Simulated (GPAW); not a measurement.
# Calculated records

```json
{"subject": "A GW chain in GPAW: SnI2 (1T monolayer)", "lattice_ang": [[4.3894, 0.0, 0.0], [-2.1947, 3.8013, 0.0], [0.0, 0.0, 14.4]], "atoms": [["Sn", 0.0, 0.0, 0.5], ["I", 0.3333, 0.6667, 0.6273], ["I", 0.6667, 0.3333, 0.3727]], "method": "DFT, LDA, plane waves, PAW (and 1 further level or step)", "program": "GPAW 26.7.0", "settings_of_one_run": "cutoff 550 eV, GPAW PAW setups 1.2.1 data release, 9×9×1 k-mesh", "notes": "Values taken over the cell’s volume include its vacuum. The start is a generated structure, not a measured one. Limits: no spin-orbit coupling. Bands and cutoff are finite, so the gap is not at the basis limit. The miss can reach some tenths of an eV and take either sign; the mesh is an error of its own.", "results": {"lda_gap": "1.87 eV, indirect", "g0w0_gap_on_the_mesh": "3.08 eV", "gw_settings": "9×9×1 mesh, 253 bands, screening to 60 eV, full frequency, Hilbert transform", "known_limits": "not at the basis limit; no spin-orbit coupling"}}
```

Measured cost of this study's runs, whether or not they are used above (GPAW, LDA, SnI2, 3 atoms), on shared hosts:

| run | k-mesh | cutoff | bands | screening cutoff | frequencies | hardware | wall time |
| --- | --- | --- | --- | --- | --- | --- | --- |
| relaxation | 9×9×1 | 550 eV | – | – | – | 16 MPI ranks of Arm Neoverse V2 | 18 s |
| SCF | 9×9×1 | 450 eV | – | – | – | 16 MPI ranks of Arm Neoverse V2 | 5.5 s |
| bands | – | 450 eV | – | – | – | 16 MPI ranks of Arm Neoverse V2 | 8.1 s |
| states at fixed density | 9×9×1 | 450 eV | 555 | – | – | 12 MPI ranks of Arm Neoverse V2 | 2.8 min |
| G0W0 | 9×9×1 | 450 eV | 253 | 60 eV | full frequency | 16 MPI ranks of Arm Neoverse V2 | 4.7 min |

Each time is that of one step. Some steps read the files of earlier runs, which need not all be listed here.

[Paths, hosts, dates, memory and timing lines, banners, echoed tables and standing remarks are left out of the program output.]

[Logs are printed without paths, hosts, clocks, repeated set-up lines and the standing remarks that a program may print on its own settings, such as how far it seeks lower states.]

[Runs of the session that timed out or met a known fault of the program may be left out.]

[Hosts, paths, dates, database ids (printed as entryN), source tags and the programs' standing remarks are cut or masked in the printed files.]
